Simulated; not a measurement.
# Quasiparticle gap of BO (GaSe-type monolayer), part 2 of 2

Wanted: the gap of BO (GaSe-type monolayer) with a many-body correction, and the time that it takes.

PBE, then G0W0 on it, plane waves, PAW. Known limits of the many-body steps: finite bands, screening cutoff and k mesh; no spin-orbit coupling in G0W0; screening cutoff under 40 eV in some runs; crude mesh.

So far. Step 2 (Relaxing the structure): The program's warnings for this run: xc potential rough in thin density. Step 3 (Bands along the symmetry lines): Over mesh and path the gap is 4.789 eV, from k = (0.111, 0.111, 0.000) to k = (0.500, 0.000, 0.000). The least direct gap found is 5.934 eV, at k = (0.350, 0.000, 0.000). On the 9×9×1 mesh alone the same run gives 4.859 eV, so that mesh misses an edge of PBE: 4.859 − 4.789 = +0.070 eV. The program's warnings for this run: xc potential rough in thin density.

In doubt: masses and optical values from hybrid runs of this build are listed as unsure (in some of the runs), which bears on the screening that GW takes from such a start.

**4. One-shot GW**

G0W0 replaces the xc potential by a self-energy built once from the orbitals of the start. Levels are corrected in the window of bands that the input names, at points of the mesh.

This step: G0W0 on PBE, plane waves, PAW; PAW set soft_1.

input.yaml reads:

```yaml
crystal:
  lattice:
    - [2.442226206, 0.0, 0.0]
    - [-1.221113103, 2.1150299362, 0.0]
    - [0.0, 0.0, 29.0]
  atoms:
    - { symbol: B, position: [0.3333333333, 0.6666666667, 0.5305535553] }
    - { symbol: B, position: [0.3333333333, 0.6666666667, 0.4694464447] }
    - { symbol: O, position: [0.6666666667, 0.3333333333, 0.5503965249] }
    - { symbol: O, position: [0.6666666667, 0.3333333333, 0.4496034751] }
  periodic: [true, true, false]
kpoints:
  mp_grid: { grid: [9, 9, 1] }
hamiltonian:
  xc: pbe
  pseudopotentials: { kind: paw, paw: { folder: soft_1 } }
scf:
  occupations: { method: fixed }
  convergence: { dr2_threshold: 1.0e-10 }
gw:
  n_empty_bands: 290
  ecut_chi: 90.0
  qp_bands: [v2, c2]
  qp_kpoints: band_edges
  screening: { model: contour_deformation }
```

Launch:

```console
> dft run input.yaml --threads 4 --pin off --max-ram 17510MiB --backend cpu --events-out ev --progress --plain --runs-dir out
```

Numbers of over 12 decimals in the logs are rounded to 6 here.

The log of the run:

```text
[...]
Crystal: 4 atoms, lattice volume = 149.796 Å³
Basis set: ecut = 420 eV, 2839 PW (Γ)
Bands: 13, of which v1, the nominal top of the filled ones, is band 9 counted from 1 (8 counted from 0)
Symmetry: 12 space group operations
[...]
k-points: 12 of 81 (time reversal used)
[...]
SCF iter   1: F=—  HF=-1449.937759 eV  |F-HF|=—  |Δ(HF+E_count)|=         —  Δρ=6.28e-2  dr2=4.20e0  ethr=3.10e-3  ⟨swp⟩=6.7  Hψ=1152  notcnv=0  defer=22
[...]
SCF iter  10: F=-1448.705429 eV  HF=-1448.705429 eV  |F-HF|=1.41e-11  |Δ(HF+E_count)|=  5.37e-11  Δρ=6.14e-8  dr2=3.66e-12  ethr=1.00e-12  ⟨swp⟩=12.8  Hψ=1075  notcnv=0
SCF 1 converged in 10 iterations: F = -1448.705429 eV  dr2 = 3.66e-12
[...]
G₀W₀ screening: q 1/12
[... further progress lines ...]
[...]
SCF converged after 10 iterations
Free energy (F): -1448.705429 eV
[...]
Internal energy: -1448.705429 eV  (E = F + TS)
E sigma→0 (E₀):  -1448.705429 eV
Fermi energy:    -6.648895 eV
[...]
--- Band table (eV; the first three rows and the last of 12) ---
  k-point 0: bands = [... 5 lower, -10.1896, -10.0062, -10.0062, -6.9365, -0.5215 (-0.5237°), -0.3555 (-0.3613°), 0.5186, 0.5983]
  k-point 1: bands = [... 5 lower, -10.9275, -10.5186, -10.3018, -6.7690, -0.1177 (-0.1198°), -0.0183 (-0.0219°), 0.9351, 0.9451]
  k-point 2: bands = [... 5 lower, -11.2567, -11.1844, -10.9751, -6.6628, -0.0053 (-0.0053°), 1.0168 (1.0157°), 1.3521, 2.0991]
  k-point 11: bands = [... 5 lower, -15.4713, -11.1063, -9.8852, -8.1964, -1.6529, 2.9356, 5.0994, 5.8534]
  ° read free of the cell's end (the report's vacuum.weakly_bound_levels)
--- G₀W₀: contour deformation, 6 samples at zero and on the imaginary axis and 3 off it, 81 q-points, 290 empty bands' worth ---
  eigenvalues of the whole cell's RPA ε∞ on this k-mesh (on a slab, of 1 + 4πα/V) = 1.1266, 1.5686, 1.5686; static W/v taken at q = 0 is 0.755904
  gw.qp_kpoints: band_edges: 12 of 12 stored k-points solved, in 2 passes; an edge of the gap read off the rows below is read off those points alone
    ik  band        ε_KS         Σx   Σc(E_QP)       V_xc       Z   E_QP_lin       E_QP  E_QP is
     0     8    -10.0062   -26.9282     3.9110   -21.7596  0.8117   -11.2774   -11.2638  root
     0     9     -6.9365   -22.1991     3.0498   -17.7719  0.8145    -8.3328    -8.3139  root
     0    10     -0.5215    -1.4964    -1.2888    -3.2852  0.9361    -0.0205    -0.0215  root
     0    11     -0.3555    -1.2763    -0.9807    -2.6613  0.9443     0.0494     0.0488  root
     1     8    -10.3018   -26.7431     3.9419   -21.5053  0.8103   -11.6127   -11.5978  root
     1     9     -6.7690   -22.5176     3.0703   -18.1074  0.8147    -8.1260    -8.1089  root
     1    10     -0.1177    -1.3843    -1.2966    -3.1866  0.9360     0.3890     0.3879  root
     1    11     -0.0183    -1.5506    -1.1793    -3.2290  0.9372     0.4818     0.4808  root
     2     8    -10.9751   -26.4105     4.0333   -21.0000  0.8069   -12.3704   -12.3522  root
     2     9     -6.6628   -22.7941     3.0738   -18.4099  0.8137    -7.9890    -7.9732  root
     2    10     -0.0053    -7.2243    -4.0857   -12.9335  0.8463     1.6410     1.6181  root
     2    11      1.0168    -1.7539    -1.5969    -3.9983  0.9256     1.6664     1.6644  root
     3     8    -10.6078   -26.5082     4.9988   -19.8512  0.7843   -12.3061   -12.2661  root
     3     9     -7.1028   -22.1262     2.9822   -17.7842  0.8112    -8.4806    -8.4625  root
     3    10     -1.1620    -8.8544    -4.0170   -14.4983  0.8392     0.4859     0.4649  root
     3    11      1.7922    -7.1912    -4.4092   -13.3734  0.8462     3.5921     3.5652  root
     4     8    -10.1694   -26.9796     4.9591   -20.4181  0.7877   -11.8055   -11.7719  root
     4     9     -8.1196   -20.0436     2.7178   -15.8593  0.8071    -9.6117    -9.5860  root
     4    10     -1.7894   -10.2059    -3.6224   -15.4180  0.8374    -0.1816    -0.1998  root
     4    11      1.4118    -7.4877    -4.6490   -13.9683  0.8420     3.2717     3.2434  root
     5     8    -10.8706   -26.4487     4.1511   -20.8778  0.8041   -12.3112   -12.2903  root
     5     9     -6.6489   -22.7775     3.0777   -18.3884  0.8142    -7.9761    -7.9603  root
     5    10      0.4802    -3.9299    -2.5185    -7.5184  0.8923     1.5575     1.5501  root
     5    11      0.6683    -1.3558    -1.3743    -3.2742  0.9333     1.2137     1.2124  root
     6     8    -10.7701   -26.4252     4.9989   -19.7543  0.7837   -12.4839   -12.4420  root
     6     9     -6.8137   -22.6117     3.0375   -18.2502  0.8124    -8.1540    -8.1376  root
     6    10     -0.0769    -8.5965    -4.2285   -14.5537  0.8339     1.6803     1.6517  root
     6    11      2.1136    -2.3353    -1.9988    -5.1666  0.9116     2.9503     2.9462  root
     7     8    -10.2771   -26.8593     4.9652   -20.2766  0.7870   -11.9297   -11.8946  root
     7     9     -7.5793   -21.1729     2.8570   -16.8973  0.8094    -9.0194    -8.9978  root
     7    10     -1.1031    -9.9198    -3.8046   -15.3926  0.8340     0.5879     0.5650  root
     7    11      2.4781    -7.5546    -4.6785   -14.1252  0.8368     4.4052     4.3702  root
     8     8    -10.0570   -27.1039     4.9509   -20.5659  0.7885   -11.6765   -11.6442  root
     8     9     -8.2901   -19.4436     2.6215   -15.3282  0.8061    -9.8121    -9.7840  root
     8    10     -1.4841   -10.5956    -3.5595   -15.7953  0.8340     0.1766     0.1560  root
     8    11      2.2594    -7.5931    -4.7541   -14.2464  0.8359     4.1931     4.1586  root
     9     8    -10.3160   -26.8241     4.9690   -20.2313  0.7868   -11.9754   -11.9398  root
     9     9     -7.2930   -21.7225     2.9193   -17.4134  0.8104    -8.7023    -8.6828  root
     9    10     -0.3387    -9.8004    -3.9980   -15.5562  0.8273     1.4488     1.4190  root
     9    11      2.2296    -6.7884    -4.4628   -12.9444  0.8297     3.9591     3.9227  root
    10     8     -9.9957   -27.1573     4.9433   -20.6353  0.7889   -11.6060   -11.5744  root
    10     9     -8.0131   -19.8809     2.6589   -15.7319  0.8073    -9.5292    -9.5031  root
    10    10     -1.2361    -9.7841    -3.6477   -15.0733  0.8340     0.4270     0.4054  root
    10    11      2.7926    -8.4666    -4.9439   -15.3308  0.7946     4.7052     4.7129  root
    11     8     -9.8852   -27.2754     4.9344   -20.7790  0.7896   -11.4775   -11.4472  root
    11     9     -8.1964   -18.9211     2.4867   -14.9006  0.8062    -9.7597    -9.7302  root
    11    10     -1.6529    -9.1492    -3.5975   -14.3201  0.8385    -0.0613    -0.0795  root
    11    11      2.9356    -9.4867    -4.9461   -16.4559  0.7772     4.8870     4.9588  root
```

Wall time 2.4 min (4 threads of Arm Neoverse V2, shared host); peak memory 1.5 GiB.

Numbers from this step:

| Quantity | Value |
| --- | --- |
| bands summed | 299 |
| plane waves in the screening matrix | 255 |
| q-points in the mesh | 81 |
| G0W0 gap over the corrected points | 7.761 eV |
| k of the valence top | 0.1111, 0.1111, 0 |
| k of the conduction bottom | 0, 0.4444, 0 |
| starting gap on the mesh | 4.859 eV |
| Z at the valence top | 0.8142 |
| Z at the conduction bottom | 0.8374 |
| least direct G0W0 gap over the corrected points | 8.292 eV |

Over all 12 irreducible mesh points the G0W0 gap is 7.761 eV, from k = (0.111, 0.111, 0.000) to k = (0.000, 0.444, 0.000). The PBE gap of this run on the mesh is 4.859 eV. The two states that bound the G0W0 gap lie that far apart at the start, so the correction of the gap is 7.761 − 4.859 = +2.902 eV.

Labels follow the order of the start: v1 is the top filled band, c1 the lowest empty one; levels that stay degenerate share a row, the window can cut a multiplet, doubted levels are not marked in this list, bands outside the window were not corrected, and the list may be a part of the corrected levels. The levels before and after the correction (eV, zero at the valence-band top of each column):

```csv
,conduction bottom,valence top
Kohn-Sham,4.86,0.00
G0W0,7.76,0.00
```

```csv
,level,occupation,energy (eV)
Kohn-Sham,(0 0.444 0) v2,2,-3.520
Kohn-Sham,(0 0.444 0) v1,2,-1.471
Kohn-Sham,(0 0.444 0) c1,0,4.859
Kohn-Sham,(0 0.444 0) c2,0,8.061
Kohn-Sham,(0.111 0.111 0) v2,2,-4.222
Kohn-Sham,(0.111 0.111 0) v1,2,0.000
Kohn-Sham,(0.111 0.111 0) c1,0,7.129
Kohn-Sham,(0.111 0.111 0) c2,0,7.317
G0W0,(0 0.444 0) v2,2,-3.812
G0W0,(0 0.444 0) v1,2,-1.626
G0W0,(0 0.444 0) c1,0,7.761
G0W0,(0 0.444 0) c2,0,11.204
G0W0,(0.111 0.111 0) v2,2,-4.330
G0W0,(0.111 0.111 0) v1,2,0.000
G0W0,(0.111 0.111 0) c1,0,9.510
G0W0,(0.111 0.111 0) c2,0,9.173
```

The parts of the quasiparticle energy for the two states that bound the G0W0 gap, in eV on the run's own scale (QP = start + Σx + Σc − Vxc, with Σc at the quasiparticle energy):

```csv
edge,k,band,start,Σx,Σc,Vxc,Z,QP
valence top,"(0.111, 0.111, 0.000)",9,−6.649,−22.777,3.078,−18.388,0.814,−7.960
conduction bottom,"(0.000, 0.444, 0.000)",10,−1.789,−10.206,−3.622,−15.418,0.837,−0.200
```

**5. Side by side**

Each gap is the least one over the points named; times are wall times on shared hosts, not benchmarks. A G0W0 time includes the run's own self-consistent start. Rows marked * are further runs, not shown as steps, whose inputs differ from the G0W0 step on the same start in the columns given; solver thresholds can differ too. Symmetry makes (0.500, 0.000, 0.000) and (0.000, -0.500, 0.000) one point.

```csv
level,mesh,"files, cutoff","bands summed, screening",points,gap (eV),valence top,conduction bottom,least direct gap (eV),time
PBE,9×9×1,"soft_1 PAW, 420 eV",-,mesh and path,4.789,"(0.111, 0.111, 0.000)","(0.500, 0.000, 0.000)",5.934,2 s
G0W0@PBE*,9×9×1,"soft_1 PAW, 420 eV","56, 27 eV",all 12 irreducible mesh points,7.817,"(0.000, 0.222, 0.000)",Γ,8.195,13 s
G0W0@PBE*,9×9×1,"soft_1 PAW, 420 eV","143, 54 eV",all 12 irreducible mesh points,7.758,"(0.111, 0.111, 0.000)",Γ,8.142,34 s
G0W0@PBE,9×9×1,"soft_1 PAW, 420 eV","299, 90 eV",all 12 irreducible mesh points,7.761,"(0.111, 0.111, 0.000)","(0.000, 0.444, 0.000)",8.292,2.4 min
G0W0@PBE*,9×9×1,"soft_1 PAW, 420 eV","542, 135 eV",all 12 irreducible mesh points,7.831,"(0.111, 0.111, 0.000)","(0.000, 0.444, 0.000)",8.485,11 min
G0W0@PBE*,12×12×1,"soft_1 PAW, 420 eV","143, 54 eV",all 19 irreducible mesh points,7.685,"(0.083, 0.167, 0.000)","(0.000, -0.500, 0.000)",8.148,92 s
G0W0@PBE*,3×3×1,"soft_1 PAW, 420 eV","143, 54 eV",all 3 irreducible mesh points,7.500,Γ,Γ,7.500,3.4 s
G0W0@PBE*,6×6×1,"soft_1 PAW, 420 eV","143, 54 eV",all 7 irreducible mesh points,7.705,"(0.000, 0.167, 0.000)","(0.000, -0.500, 0.000)",8.101,11 s
```

**6. What came out**

```
PBE gap over mesh and path                       : 4.789 eV, from k = (0.111, 0.111, 0.000) to k = (0.500, 0.000, 0.000)
G0W0@PBE gap over all 12 irreducible mesh points : 7.761 eV, from k = (0.111, 0.111, 0.000) to k = (0.000, 0.444, 0.000)
GW settings                                      : 9×9×1 mesh, 290 empty bands, screening to 90 eV, PAW set soft_1 files
known limits                                     : finite bands, screening cutoff and k mesh; no spin-orbit coupling in G0W0; screening cutoff under 40 eV in some runs; crude mesh
```

What this shows: Over all 12 irreducible mesh points the G0W0 gap is 7.761 eV, from k = (0.111, 0.111, 0.000) to k = (0.000, 0.444, 0.000). The PBE gap of this run on the mesh is 4.859 eV. The two states that bound the G0W0 gap lie that far apart at the start, so the correction of the gap is 7.761 − 4.859 = +2.902 eV. The valence state moves by −7.960 − (−6.649) = −1.311 eV and the conduction state by −0.200 − (−1.789) = +1.589 eV, on the run's own scale; how far single levels stand from their limit in bands is not shown. Over mesh and path, PBE puts the conduction bottom at k = (0.500, 0.000, 0.000), where no G0W0 correction was computed. The G0W0 gap over the whole zone is therefore not known from this run; at its settings it can only be equal to or under the 7.761 eV found, and no correction is carried over from another point. For the start itself the gap is 4.789 eV over mesh and path and 4.859 eV on the mesh of the G0W0 run. From 56 bands and 27 eV to 542 bands and 135 eV the gap moves by 7.831 − 7.817 = +0.014 eV (rung by rung 7.817, 7.758, 7.761, 7.831 eV); bands and screening cutoff rise together, so their parts are not told apart. The states that bound the gap change along the series, so no limit is drawn and it is not known. With the 12×12×1 mesh in place of the 9×9×1 mesh and all else as in the G0W0@PBE row with 143 bands, the gap differs by 7.685 − 7.758 = −0.073 eV, and that of the start by 4.792 − 4.860 = −0.068 eV; an edge lies at another k point, so this need not be the shift of one pair of states. With the 3×3×1 mesh in place of the 9×9×1 mesh and all else as in the G0W0@PBE row with 143 bands, the gap differs by 7.500 − 7.758 = −0.258 eV, and that of the start by 5.265 − 4.860 = +0.405 eV; an edge lies at another k point, so this need not be the shift of one pair of states. With the 6×6×1 mesh in place of the 9×9×1 mesh and all else as in the G0W0@PBE row with 143 bands, the gap differs by 7.705 − 7.758 = −0.053 eV, and that of the start by 4.816 − 4.860 = −0.044 eV; an edge lies at another k point, so this need not be the shift of one pair of states. G0W0 on other starts in this series, not shown as steps and not all at these settings: 8.206 eV on HSE06 (9×9×1, soft_1 PAW, 143 bands, 54 eV). The G0W0 runs are scalar-relativistic. G0W0 is shown with one set of atomic data (soft_1 PAW), so the error from the files is not known here. A screening cutoff under 40 eV is crude: G0W0@PBE with 56 bands at 27 eV. The 3×3×1 mesh is crude for this cell: the images of its supercell lie only 7 Å apart.

[Paths, hosts, dates, memory and timing lines, banners, echoed tables and standing remarks are left out of the program output.]

[Logs are printed without paths, hosts, clocks, repeated set-up lines and the standing remarks that a program may print on its own settings, such as how far it seeks lower states.]

[Runs of the session that timed out or met a known fault of the program may be left out.]

[Cells called generated may have been cut or substituted from an entry of the Crystallography Open Database or the Materials Project.]

[Hosts, paths, dates, database ids (printed as entryN), source tags and the programs' standing remarks are cut or masked in the printed files.]
